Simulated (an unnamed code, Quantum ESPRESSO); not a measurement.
# CsKICl (P4/mmm): zone-centre phonons, part 2 of 4

Which modes does CsKICl (P4/mmm) have at the zone centre?

Quantum ESPRESSO 7.5; DFT PBEsol, scalar-relativistic, plane waves, PseudoDojo stringent norm-conserving pseudopotentials.

So far. Step 2 (A probe with smearing): A gap of 4.0 eV opens on this mesh, so the crystal is taken as an insulator; the start stands at -0.86 GPa. Step 4 (Self-consistent run for the response): The cell stands at -0.099 GPa, close enough for phonons. The relaxed cell has a = 4.877, c = 7.314 Å (conventional setting).

### 5. Linear response at Γ

At q = 0 one unit cell holds all displacements; symmetry groups them into irreducible representations that are solved one by one. The response to a field gives ε∞ and the Born charges, which polar modes need.

The input, ph.in:

```
phonons
 &inputph
    prefix='x',
    outdir='./tmp',
    fildyn='g.dyn',
    tr2_ph=1.0d-18,
    epsil=.true.,
 /
0.000000000 0.000000000 0.000000000
```

Run with:

```bash
$ OMP_NUM_THREADS=1 mpirun -n 4 ph.x -nk 4 -in ph.in > ph.out
```

What it wrote:

```text
[banners, grids, parts of the stress and lines that vanish by symmetry left out]
[banner, memory and clock lines left out]
Program PHONON v.7.5

     ./tmp/x.save/

     IMPORTANT: XC functional enforced from input :
     Exchange-correlation= PBESOL
                           (   1   4  10   8   0   0   0)
     Any further DFT definition will be discarded
     Please, verify this is what you really want

     G-vector sticks info

     Reading collected, re-writing distributed wavefunctions in ./tmp/

     Number and degeneracy of irreps per q-point
       N         xq(1)         xq(2)         xq(3)   N irreps
       1   0.000000000   0.000000000   0.000000000       8
        1   1   1   1   2   2   2   2

     Calculation of q =    0.0000000   0.0000000   0.0000000

     phonons

     bravais-lattice index     =            0
     lattice parameter (alat)  =       9.2160  a.u.
     unit-cell volume          =    1173.8505 (a.u.)^3
     number of atoms/cell      =            4
     number of atomic types    =            4
     kinetic-energy cut-off    =      68.0000  Ry
     charge density cut-off    =     272.0000  Ry
     convergence threshold     =      1.0E-18
     beta                      =       0.7000
     number of iterations used =            4
     Exchange-correlation= PBESOL
                           (   1   4  10   8   0   0   0)

     celldm(1)=    9.21595  celldm(2)=    0.00000  celldm(3)=    0.00000
     celldm(4)=    0.00000  celldm(5)=    0.00000  celldm(6)=    0.00000

     crystal axes: (cart. coord. in units of alat)
               a(1) = (  1.0000  0.0000  0.0000 )
               a(2) = (  0.0000  1.0000  0.0000 )
               a(3) = (  0.0000  0.0000  1.4997 )

     reciprocal axes: (cart. coord. in units 2 pi/alat)
               b(1) = (  1.0000  0.0000  0.0000 )
               b(2) = (  0.0000  1.0000  0.0000 )
               b(3) = (  0.0000  0.0000  0.6668 )

     Atoms inside the unit cell:

     Cartesian axes

     site n.  atom      mass           positions (alat units)
        1  K      39.0983   tau(    1) = (    0.00000    0.00000    0.00000  )
        2  Cs    132.9055   tau(    2) = (    0.50000    0.50000    0.74983  )
        3  I     126.9045   tau(    3) = (    0.50000    0.50000    0.00000  )
        4  Cl     35.4500   tau(    4) = (    0.00000    0.00000    0.74983  )

     Computing dynamical matrix for
                    q = (   0.0000000   0.0000000   0.0000000 )

     17 Sym.Ops. (with q -> -q+G )

     G cutoff =  585.1801  (  88941 G-vectors)     FFT grid: ( 50, 50, 75)
     number of k points=    18
                       cart. coord. in units 2pi/alat
        k(    1) = (   0.0000000   0.0000000   0.0000000), wk =   0.0312500
        k(    2) = (   0.0000000   0.0000000   0.1667047), wk =   0.0625000
        k(    3) = (   0.0000000   0.0000000  -0.3334093), wk =   0.0312500
        [... further k-points left out ...]

     PseudoPot. # 1 for K  read from file:
     ./pseudo/K.upf
     Pseudo is Norm-conserving + core correction, Zval =  9.0
     Using radial grid of 2250 points,  6 beta functions with:
                l(1) =   0
                l(2) =   0
                l(3) =   1
                l(4) =   1
                l(5) =   2
                l(6) =   2

     PseudoPot. # 2 for Cs read from file:
     ./pseudo/Cs.upf
     Pseudo is Norm-conserving + core correction, Zval =  9.0
     Using radial grid of 2384 points,  8 beta functions with:
                l(1) =   0
                l(2) =   0
                l(3) =   1
                l(4) =   1
                l(5) =   2
                l(6) =   2
                l(7) =   3
                l(8) =   3

     PseudoPot. # 3 for I  read from file:
     ./pseudo/I.upf
     Pseudo is Norm-conserving + core correction, Zval = 17.0
     Using radial grid of 1182 points,  6 beta functions with:
[...]
l(6) =   2

     PseudoPot. # 4 for Cl read from file:
     ./pseudo/Cl.upf
     Pseudo is Norm-conserving + core correction, Zval =  7.0
     Using radial grid of 1028 points,  6 beta functions with:
                l(1) =   0
                l(2) =   0
                l(3) =   1
                l(4) =   1
                l(5) =   2
                l(6) =   2

     Mode symmetry, D_4h(4/mmm) point group:

     Electric field:
     Dielectric constant
     Born effective charges as d Force / d E

     Atomic displacements:
     There are    8 irreducible representations

     Representation     1      1 modes -  To be done

     Representation     2      1 modes -  To be done

     Representation     3      1 modes -  To be done

     Representation     4      1 modes -  To be done

     Representation     5      2 modes -  To be done

     Representation     6      2 modes -  To be done

     Representation     7      2 modes -  To be done

     Representation     8      2 modes -  To be done

     Alpha used in Ewald sum =   2.5000

     Electric Fields Calculation

      thresh= 1.000E-02 alpha_mix =  0.700 |ddv_scf|^2 =  1.377E-07

      thresh= 3.711E-05 alpha_mix =  0.700 |ddv_scf|^2 =  2.654E-08

      thresh= 1.629E-05 alpha_mix =  0.700 |ddv_scf|^2 =  2.859E-09

      thresh= 5.347E-06 alpha_mix =  0.700 |ddv_scf|^2 =  1.111E-09

      thresh= 3.333E-06 alpha_mix =  0.700 |ddv_scf|^2 =  2.244E-11

      thresh= 4.737E-07 alpha_mix =  0.700 |ddv_scf|^2 =  9.633E-13

      thresh= 9.815E-08 alpha_mix =  0.700 |ddv_scf|^2 =  6.062E-14

      thresh= 2.462E-08 alpha_mix =  0.700 |ddv_scf|^2 =  6.600E-15

      thresh= 8.124E-09 alpha_mix =  0.700 |ddv_scf|^2 =  8.662E-16

      thresh= 2.943E-09 alpha_mix =  0.700 |ddv_scf|^2 =  6.034E-17

      thresh= 7.768E-10 alpha_mix =  0.700 |ddv_scf|^2 =  6.591E-18

      thresh= 2.567E-10 alpha_mix =  0.700 |ddv_scf|^2 =  8.467E-19

     End of electric fields calculation

          Dielectric constant in cartesian axis

          (       2.676034681       0.000000000       0.000000000 )
          (       0.000000000       2.676034681       0.000000000 )
          (       0.000000000       0.000000000       2.674561251 )

          Effective charges (d Force / dE) in cartesian axis without acoustic sum rule applied (asr)

           atom    1  K     Mean Z*:        1.14048
      Ex  (        1.19383        0.00000        0.00000 )
      Ey  (        0.00000        1.19383        0.00000 )
      Ez  (        0.00000        0.00000        1.03379 )
           atom    2  Cs    Mean Z*:        1.22435
      Ex  (        1.24672        0.00000        0.00000 )
      Ey  (        0.00000        1.24672        0.00000 )
      Ez  (        0.00000        0.00000        1.17962 )
           atom    3  I     Mean Z*:       -1.10708
      Ex  (       -1.12893        0.00000        0.00000 )
      Ey  (        0.00000       -1.12893        0.00000 )
      Ez  (        0.00000        0.00000       -1.06338 )
           atom    4  Cl    Mean Z*:       -1.28132
      Ex  (       -1.33841        0.00000        0.00000 )
      Ey  (        0.00000       -1.33841        0.00000 )
      Ez  (        0.00000        0.00000       -1.16713 )

          Effective charges Sum: Mean:       -0.02356
             -0.02678        0.00000        0.00000
              0.00000       -0.02678        0.00000
              0.00000        0.00000       -0.01711

          Effective charges (d Force / dE) in cartesian axis with asr applied:
           atom    1  K     Mean Z*:        1.14637
      E*x (        1.20053        0.00000        0.00000 )
      E*y (        0.00000        1.20053        0.00000 )
      E*z (        0.00000        0.00000        1.03807 )
           atom    2  Cs    Mean Z*:        1.23024
      E*x (        1.25342        0.00000        0.00000 )
      E*y (        0.00000        1.25342        0.00000 )
      E*z (        0.00000        0.00000        1.18389 )
           atom    3  I     Mean Z*:       -1.10119
      E*x (       -1.12223        0.00000        0.00000 )
      E*y (        0.00000       -1.12223        0.00000 )
      E*z (        0.00000        0.00000       -1.05911 )
           atom    4  Cl    Mean Z*:       -1.27543
      E*x (       -1.33171        0.00000        0.00000 )
      E*y (        0.00000       -1.33171        0.00000 )
      E*z (        0.00000        0.00000       -1.16286 )

     Representation #   1 mode #   1

     Self-consistent Calculation

      thresh= 1.000E-02 alpha_mix =  0.700 |ddv_scf|^2 =  3.293E-06

      thresh= 1.815E-04 alpha_mix =  0.700 |ddv_scf|^2 =  3.239E-06

[...]
End of self-consistent calculation

     Convergence has been achieved

     Representation #   2 mode #   2

     Self-consistent Calculation

[...]
End of self-consistent calculation

     Convergence has been achieved

     Representation #   3 mode #   3

     Self-consistent Calculation

[...]
End of self-consistent calculation

     Convergence has been achieved

     Representation #   4 mode #   4

     Self-consistent Calculation

[...]
End of self-consistent calculation

     Convergence has been achieved

     Representation #   5 modes #   5   6

     Self-consistent Calculation

[...]
End of self-consistent calculation

     Convergence has been achieved

     Representation #   6 modes #   7   8

     Self-consistent Calculation

[...]
End of self-consistent calculation

     Convergence has been achieved

     Representation #   7 modes #   9  10

     Self-consistent Calculation

[...]
End of self-consistent calculation

     Convergence has been achieved

     Representation #   8 modes #  11  12

     Self-consistent Calculation

[...]
thresh= 2.747E-06 alpha_mix =  0.700 |ddv_scf|^2 =  4.720E-11

      thresh= 6.870E-07 alpha_mix =  0.700 |ddv_scf|^2 =  7.138E-13

      thresh= 8.449E-08 alpha_mix =  0.700 |ddv_scf|^2 =  1.035E-13

      thresh= 3.217E-08 alpha_mix =  0.700 |ddv_scf|^2 =  9.439E-15

      thresh= 9.716E-09 alpha_mix =  0.700 |ddv_scf|^2 =  1.002E-16

      thresh= 1.001E-09 alpha_mix =  0.700 |ddv_scf|^2 =  7.764E-18

      thresh= 2.786E-10 alpha_mix =  0.700 |ddv_scf|^2 =  8.658E-19

     End of self-consistent calculation

     Convergence has been achieved

     Number of q in the star =    1
     List of q in the star:
          1   0.000000000   0.000000000   0.000000000

          Dielectric constant in cartesian axis

          (       2.676034681       0.000000000       0.000000000 )
          (       0.000000000       2.676034681       0.000000000 )
          (       0.000000000       0.000000000       2.674561251 )

          Effective charges (d Force / dE) in cartesian axis without acoustic sum rule applied (asr)

           atom    1  K     Mean Z*:        1.14048
      Ex  (        1.19383        0.00000        0.00000 )
      Ey  (        0.00000        1.19383        0.00000 )
      Ez  (        0.00000        0.00000        1.03379 )
           atom    2  Cs    Mean Z*:        1.22435
      Ex  (        1.24672        0.00000        0.00000 )
      Ey  (        0.00000        1.24672        0.00000 )
      Ez  (        0.00000        0.00000        1.17962 )
           atom    3  I     Mean Z*:       -1.10708
      Ex  (       -1.12893        0.00000        0.00000 )
      Ey  (        0.00000       -1.12893        0.00000 )
      Ez  (        0.00000        0.00000       -1.06338 )
           atom    4  Cl    Mean Z*:       -1.28132
      Ex  (       -1.33841        0.00000        0.00000 )
      Ey  (        0.00000       -1.33841        0.00000 )
      Ez  (        0.00000        0.00000       -1.16713 )

          Effective charges Sum: Mean:       -0.02356
             -0.02678        0.00000        0.00000
              0.00000       -0.02678        0.00000
              0.00000        0.00000       -0.01711

          Effective charges (d Force / dE) in cartesian axis with asr applied:
           atom    1  K     Mean Z*:        1.14637
      E*x (        1.20053        0.00000        0.00000 )
      E*y (        0.00000        1.20053        0.00000 )
      E*z (        0.00000        0.00000        1.03807 )
           atom    2  Cs    Mean Z*:        1.23024
      E*x (        1.25342        0.00000        0.00000 )
      E*y (        0.00000        1.25342        0.00000 )
      E*z (        0.00000        0.00000        1.18389 )
           atom    3  I     Mean Z*:       -1.10119
      E*x (       -1.12223        0.00000        0.00000 )
      E*y (        0.00000       -1.12223        0.00000 )
      E*z (        0.00000        0.00000       -1.05911 )
           atom    4  Cl    Mean Z*:       -1.27543
      E*x (       -1.33171        0.00000        0.00000 )
      E*y (        0.00000       -1.33171        0.00000 )
      E*z (        0.00000        0.00000       -1.16286 )

     Diagonalizing the dynamical matrix

     q = (    0.000000000   0.000000000   0.000000000 )

 **************************************************************************
     freq (    1) =      -2.168851 [THz] =     -72.345075 [cm-1]
     freq (    2) =      -0.447881 [THz] =     -14.939718 [cm-1]
     freq (    3) =      -0.447881 [THz] =     -14.939718 [cm-1]
     freq (    4) =      -0.407210 [THz] =     -13.583070 [cm-1]
     freq (    5) =       0.639822 [THz] =      21.342179 [cm-1]
     freq (    6) =       0.639822 [THz] =      21.342179 [cm-1]
     freq (    7) =       1.887290 [THz] =      62.953213 [cm-1]
     freq (    8) =       2.726143 [THz] =      90.934342 [cm-1]
     freq (    9) =       2.983255 [THz] =      99.510664 [cm-1]
     freq (   10) =       2.983255 [THz] =      99.510664 [cm-1]
     freq (   11) =       3.414473 [THz] =     113.894568 [cm-1]
     freq (   12) =       3.414473 [THz] =     113.894568 [cm-1]
 **************************************************************************

     Mode symmetry, D_4h(4/mmm) point group:

     freq (   1-   1) =        -72.3  [cm-1]   --> A_2u X_4' M_4'  I
     freq (   2-   3) =        -14.9  [cm-1]   --> E_u  X_5' M_5'  I
     freq (   4-   4) =        -13.6  [cm-1]   --> A_2u X_4' M_4'  I
     freq (   5-   6) =         21.3  [cm-1]   --> E_u  X_5' M_5'  I
     freq (   7-   7) =         63.0  [cm-1]   --> A_2u X_4' M_4'  I
     freq (   8-   8) =         90.9  [cm-1]   --> A_2u X_4' M_4'  I
     freq (   9-  10) =         99.5  [cm-1]   --> E_u  X_5' M_5'  I
     freq (  11-  12) =        113.9  [cm-1]   --> E_u  X_5' M_5'  I
```

Hardware: 4 MPI ranks of Intel Xeon Platinum 8488C (Sapphire Rapids), shared host.

Read from the output:

```yaml
miss_of_the_charge_sum_rule: 0.02679 e
largest_acoustic_frequency_at_the_zone_centre_before_the_sum_rule: -14.94 cm⁻¹
highest_optical_zone_centre_mode_no_lo_to_term: 113.9 cm⁻¹
lowest_optical_zone_centre_mode: -72.35 cm⁻¹
mean_high_frequency_dielectric_constant: 2.676
largest_born_charge_in_size_third_of_the_trace: 1.281 e
```

Born charge (rows field, columns displacement), before the sum rule (e), principal values of the symmetric part by kind of site:

```tsv
atom	atoms with these values	low	middle	high	mean
K1	1	1.03	1.19	1.19	1.14
Cs2	1	1.18	1.25	1.25	1.22
I3	1	-1.13	-1.13	-1.06	-1.11
Cl4	1	-1.34	-1.34	-1.17	-1.28
```

In full for K1:

```
1.19 0.00 0.00
0.00 1.19 0.00
0.00 0.00 1.03
```

High-frequency dielectric tensor:

```
2.68 0.00 0.00
0.00 2.68 0.00
0.00 0.00 2.67
```

The acoustic modes at Γ come out as far as 14.9 cm⁻¹ from zero, where they should vanish, a sizeable error of basis and grid or of the response kernel of this functional; the Born charges miss their sum rule by 0.027 e, which is fair. The lowest optical mode is imaginary, 72i cm⁻¹, an instability at this level and on this k mesh.

### 6. Zone-centre analysis

A rigid shift of the crystal must cost nothing, but grids and finite bases break this; the acoustic sum rule is imposed before the matrix is diagonalised again. With Born charges the intensities follow; a static dielectric tensor has no meaning with imaginary modes.

The input, dynmat.in:

```
 &input
    fildyn='g.dyn',
    asr='simple',
    fileig='dynmat.eig',
    lperm=.true.,
 /
```

Run with:

```bash
$ dynmat.x -in dynmat.in > dynmat.out
```

What it wrote:

```text
[banner, memory and clock lines left out]
Program DYNMAT v.7.5

     Reading Dynamical Matrix from file g.dyn
     ...Force constants read
     ...epsilon and Z* read
     A direction for q was not specified:TO-LO splitting will be absent

     Polarizability (A^3 units)
     multiply by 0.641637 for Clausius-Mossotti correction
        23.200072    0.000000    0.000000
         0.000000   23.200072    0.000000
         0.000000    0.000000   23.179677

     IR activities are in (D/A)^2/amu units

# mode   [cm-1]    [THz]      IR
    1    -70.95   -2.1269    1.5305
    2     -0.00   -0.0000    0.0000
    3      0.00    0.0000    0.0000
    4      0.00    0.0000    0.0000
    5     24.16    0.7242    0.0165
    6     24.16    0.7242    0.0165
    7     64.45    1.9322    0.0066
    8     91.81    2.7523    0.4261
    9     99.51    2.9832    1.0228
   10     99.51    2.9832    1.0228
   11    115.27    3.4558    1.4669
   12    115.27    3.4558    1.4669

Electronic dielectric permittivity tensor (relative, adimensional)
         2.676035    0.000000    0.000000
         0.000000    2.676035    0.000000
         0.000000    0.000000    2.674561

 ... with zone-center polar mode contributions
         5.643607    0.000000   -0.000000
         0.000000    5.643607   -0.000000
        -0.000000   -0.000000    3.313880

6 [cm-1]
[end of the log left out, with the tail of the file of modes that dynmat.x writes under the same name]
```

This step gave:

```yaml
highest_optical_zone_centre_mode_no_lo_to_term: 115.3 cm⁻¹
lowest_optical_zone_centre_mode: -70.95 cm⁻¹
```

Unit eigenvectors of the mass-weighted matrix after the sum rule; no LO-TO term. The modes at Γ (shares of kinetic energy by element, %) (negative means imaginary):

```tsv
mode	frequency (cm⁻¹)	K %	Cs %	I %	Cl %
1	-71.0	54	0	0	46
2	0.0	12	40	38	11
3	0.0	12	40	38	11
4	0.0	12	40	38	11
5	24.2	8	43	42	6
6	24.2	8	43	42	6
7	64.4	33	5	18	43
8	91.8	1	55	44	1
9	99.5	1	17	1	80
10	99.5	1	17	1	80
11	115.3	79	0	18	3
12	115.3	79	0	18	3
```

Displacements in mode 1 (-71.0 cm⁻¹), the largest set to 1:
```
K1   0.00  0.00  1.00
Cs2  0.00  0.00 -0.01
I3   0.00  0.00 -0.03
Cl4  0.00  0.00 -0.96
```

Displacements in mode 9 (99.5 cm⁻¹), the largest set to 1:
```
K1   0.12 -0.01  0.00
Cs2 -0.24  0.02  0.00
I3  -0.07  0.01  0.00
Cl4  1.00 -0.08  0.00
```

Degenerate modes summed, no LO-TO term; imaginary modes left out. Infrared lines, with heights relative to the strongest:

```tsv
position (cm⁻¹)	lines merged	label	IR intensity, relative
24	2	Eu	1.1
64	1	A2u	0.2
92	1	A2u	15
100	2	Eu	70
115	2	Eu	100
```

The rule also moves an optical mode by 2.8 cm⁻¹.

### 7. Sum rules set otherwise (asr no)

Without the rule the raw error of the acoustic modes shows.

The input, dynmat.in:

```
 &input
    fildyn='g.dyn',
    asr='no',
    fileig='dynmat.eig',
    lperm=.true.,
 /
```

Run with:

```bash
$ dynmat.x -in dynmat.in > dynmat.out
```

What it wrote:

```text
[banner, memory and clock lines left out]
Program DYNMAT v.7.5

     Reading Dynamical Matrix from file g.dyn
     ...Force constants read
     ...epsilon and Z* read
     A direction for q was not specified:TO-LO splitting will be absent

     Polarizability (A^3 units)
     multiply by 0.641637 for Clausius-Mossotti correction
        23.200072    0.000000    0.000000
         0.000000   23.200072    0.000000
         0.000000    0.000000   23.179677

     IR activities are in (D/A)^2/amu units

# mode   [cm-1]    [THz]      IR
    1    -72.35   -2.1689    1.5249
    2    -14.94   -0.4479    0.0016
    3    -14.94   -0.4479    0.0016
    4    -13.58   -0.4072    0.0011
    5     21.34    0.6398    0.0151
    6     21.34    0.6398    0.0151
    7     62.95    1.8873    0.0082
    8     90.93    2.7261    0.4301
    9     99.51    2.9833    0.9884
   10     99.51    2.9833    0.9884
   11    113.89    3.4145    1.5032
   12    113.89    3.4145    1.5032

Electronic dielectric permittivity tensor (relative, adimensional)
         2.676035    0.000000    0.000000
         0.000000    2.676035    0.000000
         0.000000    0.000000    2.674561

 ... with zone-center polar mode contributions
         5.728363   -0.000000   -0.000000
        -0.000000    5.728363    0.000000
        -0.000000    0.000000    3.337570

4 [cm-1]
[end of the log left out, with the tail of the file of modes that dynmat.x writes under the same name]
```

This step gave:

- highest optical zone-centre mode (no LO-TO term): 113.9 cm⁻¹
- lowest optical zone-centre mode: -72.35 cm⁻¹

Zone-centre frequencies as printed; negative means imaginary. Modes:

```tsv
mode	frequency (cm⁻¹)
1	-72.35
2	-14.94
3	-14.94
4	-13.58
5	21.34
6	21.34
7	62.95
8	90.93
9	99.51
10	99.51
11	113.9
12	113.9
```

Against the first rule no mode moves by more than 15.0 cm⁻¹.

(Continued in part 3 of 4.)

[Host names and launcher messages were left out of these logs when they were recorded.]

[Logs are printed without paths, hosts, clocks, repeated set-up lines and the standing remarks that a program may print on its own settings, such as how far it seeks lower states.]

[Hosts, paths, dates, database ids (printed as entryN), source tags and the programs' standing remarks are cut or masked in the printed files.]
